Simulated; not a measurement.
# Cs on Re(0001): change of the work function, part 2 of 4

How does one ordered layer of Cs (fcc site) change the work function of Re(0001), and what dipole does each adsorbate carry?

Plane-wave DFT, r2SCAN, built-in PAW (the session's first sound run).

So far, work function, upper face (eV): step 2 (the clean slab) 4.99.

**3. The covered slab**

System of this step: Cs/Re(0001). The cell holds 17 atoms: 16 Re and 1 Cs. Its edges and angles: a = 5.520 Å, b = 5.520 Å, c = 28.447 Å, α = 90.0°, β = 90.0°, γ = 60.0°. Vacuum lies along c.

The clean slab as it ended is repeated in the plane and the adsorbate is set on one face; the cell's size fixes the coverage, and the k-mesh shrinks with it to keep the sampling density about even. Adsorbate and upper layers relax, since the dipole depends on the height.

The input, input.yaml:

```yaml
crystal:
  lattice:
    - [5.5199999999, 0.0, 0.0]
    - [2.76, 4.7804602288, 0.0]
    - [0.0, 0.0, 28.4473905922]
  atoms:
    - { symbol: Re, position: [0.3333333333, 0.3333333333, 0.3163734815] }
    - { symbol: Re, position: [0.0, 0.0, 0.3947181013] }
    - { symbol: Re, position: [0.3333333333, 0.3333333333, 0.4755667039] }
    - { symbol: Re, position: [0.0, 0.0, 0.5490211412] }
    - { symbol: Re, position: [0.3333333333, 0.8333333333, 0.3163734815] }
    - { symbol: Re, position: [0.0, 0.5, 0.3947181013] }
    - { symbol: Re, position: [0.3333333333, 0.8333333333, 0.4755667039] }
    - { symbol: Re, position: [0.0, 0.5, 0.5490211412] }
    - { symbol: Re, position: [0.8333333333, 0.3333333333, 0.3163734815] }
    - { symbol: Re, position: [0.5, 0.0, 0.3947181013] }
    - { symbol: Re, position: [0.8333333333, 0.3333333333, 0.4755667039] }
    - { symbol: Re, position: [0.5, 0.0, 0.5490211412] }
    - { symbol: Re, position: [0.8333333333, 0.8333333333, 0.3163734815] }
    - { symbol: Re, position: [0.5, 0.5, 0.3947181013] }
    - { symbol: Re, position: [0.8333333333, 0.8333333333, 0.4755667039] }
    - { symbol: Re, position: [0.5, 0.5, 0.5490211412] }
    - { symbol: Cs, position: [0.1666666667, 0.1666666667, 0.6836265185] }
kpoints:
  mp_grid: { grid: [6, 6, 1] }
hamiltonian:
  xc: r2scan
scf:
  occupations: { method: fermi_dirac, width: 0.1 }
  convergence: { dr2_threshold: 1.0e-08 }
efield:
  axis: 3
  dipole_correction: true
  ramp_position: 0.97
  ramp_width: 0.06
relax:
  f_tol: 0.02
  max_steps: 60
  constraints: [{ sites: [0, 1, 4, 5, 8, 9, 12, 13] }]
output:
  bader: true
  dos: { projected: true, e_range: [-8, 4] }
  write_potential: true
  write_density: true
  volumetric_format: npy
  elf: true
```

Command:

```sh
$ dft run input.yaml --threads 4 --pin off --max-ram 12288MiB --backend cpu --events-out ev --progress --plain --runs-dir out
```

Numbers of over 12 decimals in the logs are rounded to 6 here.

Output:

```text
[...]
Crystal: 17 atoms, lattice volume = 750.674 Å³
Basis set: ecut = 500 eV, 18973 PW (Γ), exchange–correlation on 180×180×864 points (64 copies of the dense FFT grid, shifted against one another)
Bands: 150, of which v1, the nominal top of the filled ones, is band 125 counted from 1 (124 counted from 0)
Symmetry: 6 space group operations
[...]
k-points: 7 of 36 (time reversal used)
[...]
SCF iter   1: F=—  HF=-179770.591566 eV  |F-HF|=—  |Δ(HF+E_count)|=         —  Δρ=8.13e-3  dr2=2.26e0  dr2_τ=1.24e0  ethr=1.77e-3  p=0.471 e·Å  D=1.14e-1 V/Å  ΔV_dip=-3.23 eV  dr2_dipole=3.35e-2  V_vac-E_F(+/−)=2.09/5.32 eV  ⟨swp⟩=9.9  Hψ=5250  notcnv=0
[...]
SCF iter  13: F=-179770.802789 eV  HF=-179770.802789 eV  |F-HF|=7.86e-10  |Δ(HF+E_count)|=   4.16e-8  Δρ=5.50e-7  dr2=6.45e-9  dr2_τ=4.12e-10  ethr=4.02e-12  p=0.450 e·Å  D=1.08e-1 V/Å  ΔV_dip=-3.09 eV  dr2_dipole=1.21e-9  V_vac-E_F(+/−)=2.10/5.18 eV  ⟨swp⟩=12.6  Hψ=8211  notcnv=0
WARN: efield: at this solve's end the planar-averaged density reaches 1.16e-5 e/Å³ inside the ramp window [0.9348, 0.0652] (bound 1e-5 e/Å³); the window's nearer edge stands 7.15 Å from this solve's nearest atom along the axis. Its work functions, free energy, forces, stress, dipole, levels and responses can be off, and this figure does not tell by how much. A short vacuum, a low `basis.ecutwfc` or `basis.ecutrho_ratio` and negative occupations (`scf.occupations.method`) can put density there. See the manual's quickstart, § The vacuum guard
SCF 1 converged in 13 iterations: F = -179770.802789 eV  dr2 = 6.45e-9
[...]
relax step   1: F+E_penalty+E_count = -179770.80278859 eV  Δ(F+E_penalty+E_count) = +0.000e0 eV  max|allowed force component| = 5.611e-1 eV/Å  Δτ_max = 0.0000 Å  (13 SCF iters, accepted)
[...]
SCF iter  11: F=-179770.850125 eV  HF=-179770.850125 eV  |F-HF|=2.47e-9  |Δ(HF+E_count)|=   2.04e-8  Δρ=4.47e-7  dr2=6.61e-9  dr2_τ=6.24e-10  ethr=4.02e-12  p=0.459 e·Å  D=1.11e-1 V/Å  ΔV_dip=-3.15 eV  dr2_dipole=1.73e-11  V_vac-E_F(+/−)=2.04/5.19 eV  ⟨swp⟩=12.6  Hψ=7525  notcnv=0
[...]
SCF 2 converged in 11 iterations: F = -179770.850125 eV  dr2 = 6.61e-9
[...]
relax step   2: F+E_penalty+E_count = -179770.85012491 eV  Δ(F+E_penalty+E_count) = -4.734e-2 eV  max|allowed force component| = 5.346e-1 eV/Å  Δτ_max = 0.0662 Å  (11 SCF iters, accepted)
[...]
SCF iter  13: F=-179770.944287 eV  HF=-179770.944287 eV  |F-HF|=2.91e-11  |Δ(HF+E_count)|=   1.46e-9  Δρ=2.55e-7  dr2=1.91e-9  dr2_τ=9.98e-11  ethr=4.02e-12  p=0.480 e·Å  D=1.16e-1 V/Å  ΔV_dip=-3.29 eV  dr2_dipole=4.97e-11  V_vac-E_F(+/−)=1.90/5.19 eV  ⟨swp⟩=8.0  Hψ=7033  notcnv=0
[...]
SCF 3 converged in 13 iterations: F = -179770.944287 eV  dr2 = 1.91e-9
relax step   3: F+E_penalty+E_count = -179770.94428716 eV  Δ(F+E_penalty+E_count) = -9.416e-2 eV  max|allowed force component| = 4.002e-1 eV/Å  Δτ_max = 0.1955 Å  (13 SCF iters, accepted)
[...]
relax step   4: F+E_penalty+E_count = -179771.00252166 eV  Δ(F+E_penalty+E_count) = -5.823e-2 eV  max|allowed force component| = 1.696e-1 eV/Å  Δτ_max = 0.1950 Å  (11 SCF iters, accepted)
[...]
relax step   5: F+E_penalty+E_count = -179771.01159228 eV  Δ(F+E_penalty+E_count) = -9.071e-3 eV  max|allowed force component| = 7.811e-2 eV/Å  Δτ_max = 0.0712 Å  (11 SCF iters, accepted)
SCF iter   1: F=—  HF=-179770.983804 eV  |F-HF|=—  |Δ(HF+E_count)|=         —  Δρ=5.30e-4  dr2=1.87e-2  dr2_τ=1.44e-2  ethr=4.36e-5  p=0.513 e·Å  D=1.24e-1 V/Å  ΔV_dip=-3.52 eV  dr2_dipole=4.35e-3  V_vac-E_F(+/−)=1.67/5.19 eV  ⟨swp⟩=3.7  Hψ=2112  notcnv=0  defer=10
[...]
SCF iter  10: F=-179771.013222 eV  HF=-179771.013222 eV  |F-HF|=2.71e-9  |Δ(HF+E_count)|=   1.39e-8  Δρ=3.28e-7  dr2=4.32e-9  dr2_τ=2.16e-10  ethr=4.02e-12  p=0.522 e·Å  D=1.26e-1 V/Å  ΔV_dip=-3.58 eV  dr2_dipole=7.16e-10  V_vac-E_F(+/−)=1.61/5.19 eV  ⟨swp⟩=13.4  Hψ=7307  notcnv=0
SCF 6 converged in 10 iterations: F = -179771.013222 eV  dr2 = 4.32e-9
relax step   6: F+E_penalty+E_count = -179771.01322165 eV  Δ(F+E_penalty+E_count) = -1.629e-3 eV  max|allowed force component| = 1.920e-2 eV/Å  Δτ_max = 0.0495 Å  (10 SCF iters, accepted)
NSCF: frozen V_eff on 7 k-points
the search or the solves at the SCF's close seem to have found levels that the self-consistency loop had missed (the run counts 1). By its estimate they hold under 1e-12 electrons; where the run keeps them, the occupations were computed again with them
[...]
SCF iter   2: F=-179771.013222 eV  HF=-179771.013222 eV  |F-HF|=1.19e-9  |Δ(HF+E_count)|=   6.14e-9  Δρ=2.82e-7  dr2=2.26e-9  dr2_τ=1.26e-10  ethr=1.73e-12  p=0.522 e·Å  D=1.26e-1 V/Å  ΔV_dip=-3.58 eV  dr2_dipole=8.16e-11  V_vac-E_F(+/−)=1.61/5.19 eV  ⟨swp⟩=10.4  Hψ=6755  notcnv=0
SCF 7 converged in 2 iterations: F = -179771.013222 eV  dr2 = 2.26e-9
[...]
SCF converged after 2 iterations
Free energy (F): -179771.013222 eV
[...]
Internal energy: -179770.646049 eV  (E = F + TS)
E sigma→0 (E₀):  -179770.829635 eV
Entropy (-TS):   -0.367172 eV (-21.598 meV/atom)
Fermi energy:    5.961745 eV
Dipole field:    D = 0.125757 V/Å  (p = 0.521702 e·Å, saw-weighted, corrected)
Work function:   Φ+ = 1.6104 eV   Φ− = 5.1880 eV
[...]
--- Forces (eV/Å), atoms counted from 1 ---
  atom   1  Re     0.00258732     0.00149379     1.58225743
  atom   2  Re     0.01132130     0.00653636    -1.56345302
  atom   3  Re     0.00087303     0.00050404    -0.00293291
  atom   4  Re    -0.00488477    -0.00282022    -0.00991386
  atom   5  Re    -0.00000000    -0.00298758     1.58225743
  atom   6  Re    -0.00000000    -0.01307271    -1.56345302
  atom   7  Re    -0.00000000    -0.00100809    -0.00293291
  atom   8  Re     0.00000000     0.00564045    -0.00991386
  atom   9  Re    -0.00258732     0.00149379     1.58225743
  atom  10  Re    -0.01132130     0.00653636    -1.56345302
  atom  11  Re    -0.00087303     0.00050404    -0.00293291
  atom  12  Re     0.00488477    -0.00282022    -0.00991386
  atom  13  Re    -0.00000000     0.00000000     1.57015573
  atom  14  Re     0.00000000    -0.00000000    -1.59158979
  atom  15  Re    -0.00000000     0.00000000    -0.00158242
  atom  16  Re     0.00000000    -0.00000000    -0.01408710
  atom  17  Cs     0.00000000     0.00000000     0.01921073
  max |Σ_I F_I| component: 1.99e-5 eV/Å
--- Band table (eV; the first three rows and the last of 7) ---
  k-point 0: bands = [... 121 lower, 6.4249, 6.5737, 6.5737, 6.6220, 6.9090, 6.9090, 7.4464, 7.8044, ... 21 higher]
  k-point 1: bands = [... 121 lower, 6.0469, 6.1446, 6.1630, 6.2604, 6.7734, 6.7813, 6.9062, 6.9175, ... 21 higher]
  k-point 2: bands = [... 121 lower, 5.5186, 5.5375, 5.5596, 5.5727, 5.7581, 5.8742, 6.4573, 6.7434, ... 21 higher]
  k-point 6: bands = [... 121 lower, 5.6542, 5.6578, 5.8228, 6.1000, 6.1509, 6.2367, 6.4852, 6.5531, ... 21 higher]
--- Relaxed structure (6 steps of the walk, 6 accepted, 0 SCFs on fresh bases) ---
  F+E_penalty+E_count = -179771.01322165 eV   max|allowed force component| = 1.920e-2 eV/Å
  atoms:
    - { symbol: Re, position: [0.333333, 0.333333, 0.316373] }
    - { symbol: Re, position: [2.6667121670171407e-17, 2.6667121670171395e-17, 0.394718] }
    - { symbol: Re, position: [0.333628, 0.333628, 0.475933] }
    - { symbol: Re, position: [-0.00108992, -0.00108992, 0.549327] }
    - { symbol: Re, position: [0.333333, 0.833333, 0.316373] }
    - { symbol: Re, position: [1.1102230246251565e-16, 0.500000, 0.394718] }
    - { symbol: Re, position: [0.333628, 0.832745, 0.475933] }
    - { symbol: Re, position: [-0.00108992, 0.502180, 0.549327] }
    - { symbol: Re, position: [0.833333, 0.333333, 0.316373] }
    - { symbol: Re, position: [0.5, 2.6667121670575298e-17, 0.394718] }
    - { symbol: Re, position: [0.832745, 0.333628, 0.475933] }
    - { symbol: Re, position: [0.502180, -0.00108992, 0.549327] }
    - { symbol: Re, position: [0.833333, 0.833333, 0.316373] }
    - { symbol: Re, position: [0.500000, 0.500000, 0.394718] }
    - { symbol: Re, position: [0.833333, 0.833333, 0.475824] }
    - { symbol: Re, position: [0.500000, 0.500000, 0.549939] }
    - { symbol: Cs, position: [0.166667, 0.166667, 0.663330] }
--- Bader charges: 17 sites ---
  site symbol  charge [e]  shift [e]
     0     Re     -0.0734     0.0001
     1     Re      0.0601     0.0001
     2     Re      0.0871     0.0002
     3     Re     -0.2199     0.0002
     4     Re     -0.0734     0.0001
     5     Re      0.0601     0.0001
     6     Re      0.0871     0.0002
     7     Re     -0.2199     0.0002
     8     Re     -0.0734     0.0001
     9     Re      0.0601     0.0001
    10     Re      0.0871     0.0002
    11     Re     -0.2199     0.0002
    12     Re     -0.0733     0.0001
    13     Re      0.0614     0.0001
    14     Re      0.0927     0.0002
    15     Re     -0.2142     0.0002
    16     Cs      0.5715     0.0000
  estimated error of the sums over rays = 6.5e-4 e
```

Wall time 8.1 min (4 threads of Arm Neoverse V1, shared host); peak memory 4.8 GiB.

Relaxation path:

| step | energy less that of the first step (eV) | largest force component (eV/Å) |
| --- | --- | --- |
| 1 | 0.0000 | 0.5611 |
| 2 | -0.0473 | 0.5346 |
| 3 | -0.1415 | 0.4002 |
| 4 | -0.1997 | 0.1696 |
| 5 | -0.2088 | 0.0781 |
| 6 | -0.2104 | 0.0192 |

Forces are held to the 6 operations that the run works with; a distortion that breaks them can't arise in this run.

The atoms that moved most (Å):

| atom | dx | dy | dz | length |
| --- | --- | --- | --- | --- |
| Cs17 | 0.000 | 0.000 | -0.577 | 0.577 |
| Re16 | 0.000 | 0.000 | 0.026 | 0.026 |
| Re8 | 0.000 | 0.010 | 0.009 | 0.014 |
| Re12 | 0.009 | -0.005 | 0.009 | 0.014 |
| Re4 | -0.009 | -0.005 | 0.009 | 0.014 |
| Re7 | 0.000 | -0.003 | 0.010 | 0.011 |
| Re11 | -0.002 | 0.001 | 0.010 | 0.011 |
| Re3 | 0.002 | 0.001 | 0.010 | 0.011 |

Final coordinates:

```cif
data_structure
_symmetry_space_group_name_H-M 'P 1'
_symmetry_Int_Tables_number 1
_cell_length_a 5.5200
_cell_length_b 5.5200
_cell_length_c 28.4474
_cell_angle_alpha 90.000
_cell_angle_beta 90.000
_cell_angle_gamma 60.000
_cell_volume 750.67
loop_
_atom_site_label
_atom_site_type_symbol
_atom_site_fract_x
_atom_site_fract_y
_atom_site_fract_z
_atom_site_occupancy
Re1 Re 0.33333 0.33333 0.31637 1
Re2 Re 0.00000 0.00000 0.39472 1
Re3 Re 0.33363 0.33363 0.47593 1
Re4 Re 0.99891 0.99891 0.54933 1
Re5 Re 0.33333 0.83333 0.31637 1
Re6 Re 0.00000 0.50000 0.39472 1
Re7 Re 0.33363 0.83274 0.47593 1
Re8 Re 0.99891 0.50218 0.54933 1
Re9 Re 0.83333 0.33333 0.31637 1
Re10 Re 0.50000 0.00000 0.39472 1
Re11 Re 0.83274 0.33363 0.47593 1
Re12 Re 0.50218 0.99891 0.54933 1
Re13 Re 0.83333 0.83333 0.31637 1
Re14 Re 0.50000 0.50000 0.39472 1
Re15 Re 0.83333 0.83333 0.47582 1
Re16 Re 0.50000 0.50000 0.54994 1
Cs17 Cs 0.16667 0.16667 0.66333 1
```

This step gave:

```yaml
energy_at_zero_smearing: -179770.8296 eV
work_function_upper_face: 1.610 eV
work_function_lower_face: 5.188 eV
dipole_along_the_normal: 0.5217 e·Å
step_between_the_vacuum_levels: -3.578 eV
```

Running mean over 2.2287 Å of the planar mean; the ramp of the sawtooth is left out. Table of electron's electrostatic potential energy less the Fermi level by z:

z (Å), electron's electrostatic potential energy less the Fermi level (eV) and a bar from the least value:
```
      3.5        5.2 ##############################
      4.0        5.2 ##############################
      4.5        5.2 ##############################
      5.0        5.2 ##############################
      5.5        5.2 ##############################
      6.0        5.1 ##############################
      6.5        4.8 #############################
      7.0        3.7 ############################
      7.5        0.2 ######################
      8.0       -6.0 #############
      8.5      -11.1 ######
      9.0      -12.8 ###
      9.5      -13.0 ###
     10.0      -13.1 ##
     10.5      -13.2 ##
     11.0      -13.2 ##
     11.5      -13.0 ###
     12.0      -12.5 ###
     12.5      -12.3 ####
     13.0      -12.7 ###
     13.5      -13.3 ##
     14.0      -14.1 #
     14.5      -14.7 
     15.0      -14.3 #
     15.5      -13.3 ##
     16.0      -12.0 ####
     16.5       -8.1 ##########
     17.0       -2.7 ##################
     17.5        0.1 ######################
     18.0       -0.3 ######################
     18.5       -1.6 ####################
     19.0       -2.2 ###################
     19.5       -1.9 ###################
     20.0       -1.0 #####################
     20.5        0.1 ######################
     21.0        0.8 #######################
     21.5        1.2 ########################
     22.0        1.4 ########################
     22.5        1.5 ########################
     23.0        1.5 ########################
     23.5        1.6 #########################
     24.0        1.6 #########################
     24.5        1.6 #########################
     25.0        1.6 #########################
```

The density of states has structure finer than the step of the table below, so its rows give means over 0.25 eV, whole bins alone (the curve runs from -8 to 1.98 eV). Peaks (eV: height): -1.500: 36.9, -1.440: 34.1, -1.350: 34.4, -1.170: 30.9, -0.300: 40.0, 0.930: 36.0, 1.920: 39.7.

Table of density of states by energy, zero at the Fermi level; means over each step:

energy (eV), density of states (states/eV a cell) and a bar:
```
    -7.75        2.2 #
    -7.50        1.7 
    -7.25        2.3 #
    -7.00        2.5 #
    -6.75        4.9 ####
    -6.50        5.8 #####
    -6.25        9.5 #########
    -6.00       14.0 ##############
    -5.75       11.4 ###########
    -5.50       14.1 ##############
    -5.25       17.7 ##################
    -5.00       16.2 #################
    -4.75        9.6 #########
    -4.50       14.1 ##############
    -4.25       14.9 ###############
    -4.00       18.2 ###################
    -3.75        9.7 #########
    -3.50       14.7 ###############
    -3.25       16.7 #################
    -3.00        6.4 #####
    -2.75       12.6 #############
    -2.50       21.1 ######################
    -2.25       21.5 #######################
    -2.00       16.3 #################
    -1.75       18.5 ###################
    -1.50       27.9 ##############################
    -1.25       27.9 ##############################
    -1.00       23.1 ########################
    -0.75       19.7 #####################
    -0.50       17.8 ##################
    -0.25       25.7 ###########################
     0.00        9.6 #########
     0.25        7.6 #######
     0.50       10.1 ##########
     0.75       14.9 ###############
     1.00       17.3 ##################
     1.25       13.1 #############
     1.50       15.2 ###############
     1.75       17.1 ##################
```

Projected DOS per atom over height of the atomic layer and energy from the Fermi level. Layers: Re4 Re4 Re4 Re4 Cs from below.

Values in states/eV, 22 rows by 5 columns, each cell a mean:
```
1.23 0.81 0.69 1.03 0.35
0.88 0.51 0.50 0.75 0.33
1.05 0.75 0.68 0.98 0.58
0.49 0.49 0.39 0.48 0.77
1.02 0.89 0.64 0.69 0.26
1.35 1.20 1.08 1.13 0.28
1.53 1.04 1.28 1.66 0.33
1.95 1.19 1.46 2.11 0.18
1.26 0.78 0.79 1.33 0.10
1.51 1.26 0.94 1.30 0.08
0.69 0.69 0.75 0.85 0.06
0.94 1.06 0.91 0.80 0.04
0.70 0.88 0.70 0.73 0.01
0.95 1.07 0.96 0.95 0.01
0.68 0.71 0.79 0.77 0.00
0.94 1.15 1.09 0.80 0.01
0.63 0.93 1.12 0.85 0.02
0.47 0.95 1.06 0.69 0.02
0.28 0.55 0.66 0.35 0.02
0.16 0.26 0.30 0.21 0.02
0.10 0.15 0.15 0.11 0.01
0.09 0.16 0.16 0.10 0.01
```
Columns: height of the atomic layer (Å) from 9 to 18.9 (not evenly spaced); rows upwards: energy from the Fermi level (eV) from -7.96 to 1.95.

Electrostatic potential energy in the ca plane at fractional y = 0.000, with atoms of Re within 0.2 Å of it. With pseudopotentials it is smooth inside the atoms' cores, unlike the true potential.

Ten even steps from '0' (-59 eV) to '9' (9 eV), each cell a mean:
```
99961001699999972001589999999999999999999999
88985225899888985224799999999999999999999999
68998778998657898778999999999999999999999999
57999889998546899999999999999999999999999999
68998778998667898778999999999999999999999999
88985225899888985224799999999999999999999999
99961001699999972001589999999999999999999999
99961001599999971000589999999999999999999999
89973003799989984102699998888999999999999999
78987557898777897557899987667899999999999999
57999889998656899889999986556899999999999999
57999889998656899889999986556899999999999999
78987557898778897556899987667899999999999999
89973003799989984002699998888999999999999999
99961001599999971000589999999999999999999999
```
Columns run along c (16.0 Å, from fractional 0.33 to 0.89 of the cell; values clipped at the 3rd and 97th percentile), rows up along a (5.5 Å). Atoms in or near the plane, at fractional coordinates: Re at (0.39, 0.00), Re at (0.55, 0.00), Re at (0.39, 0.50), Re at (0.55, 0.50).

ELF in the ca plane at fractional y = 0.000, with atoms of Re within 0.2 Å of it. It is the smooth field of the valence electrons, not physical close to the nuclei.

Values, 8 rows by 16 columns, each cell a mean:
```
0.35 0.46 0.58 0.35 0.30 0.39 0.62 0.35 0.12 0.05 0.07 0.02 0.07 0.15 0.11 0.04
0.30 0.34 0.34 0.29 0.36 0.31 0.34 0.35 0.31 0.10 0.02 0.05 0.14 0.18 0.11 0.04
0.30 0.34 0.37 0.30 0.31 0.33 0.38 0.30 0.25 0.07 0.02 0.04 0.12 0.18 0.11 0.04
0.37 0.50 0.59 0.38 0.34 0.40 0.60 0.40 0.09 0.12 0.17 0.03 0.06 0.14 0.10 0.04
0.35 0.46 0.58 0.35 0.30 0.38 0.62 0.36 0.11 0.68 0.71 0.18 0.03 0.11 0.11 0.04
0.30 0.34 0.34 0.29 0.36 0.31 0.33 0.36 0.26 0.87 0.86 0.36 0.03 0.10 0.11 0.04
0.30 0.34 0.37 0.30 0.31 0.33 0.37 0.31 0.22 0.86 0.84 0.33 0.03 0.10 0.11 0.04
0.37 0.50 0.59 0.38 0.34 0.40 0.60 0.40 0.08 0.53 0.58 0.12 0.04 0.12 0.11 0.04
```
Columns run along c (16.0 Å, from fractional 0.33 to 0.89 of the cell), rows up along a (5.5 Å). Atoms in or near the plane, at fractional coordinates: Re at (0.39, 0.00), Re at (0.55, 0.00), Re at (0.39, 0.50), Re at (0.55, 0.50).

(Continued in part 3 of 4.)

[Logs are printed without paths, hosts, clocks, repeated set-up lines and the standing remarks that a program may print on its own settings, such as how far it seeks lower states.]

[Hosts, paths, dates, database ids (printed as entryN), source tags and the programs' standing remarks are cut or masked in the printed files.]

[Maps of the electrostatic potential energy from the program leave out the sawtooth potential of an applied field or a dipole correction, so their vacuum need not be flat; planar profiles and work functions include it.]

[The density of states shown here was stored with 400 of the rows of the run's finer table, so its peaks can read low, often by over a quarter, or be missed, and its means over a window can be off by a tenth or more.]
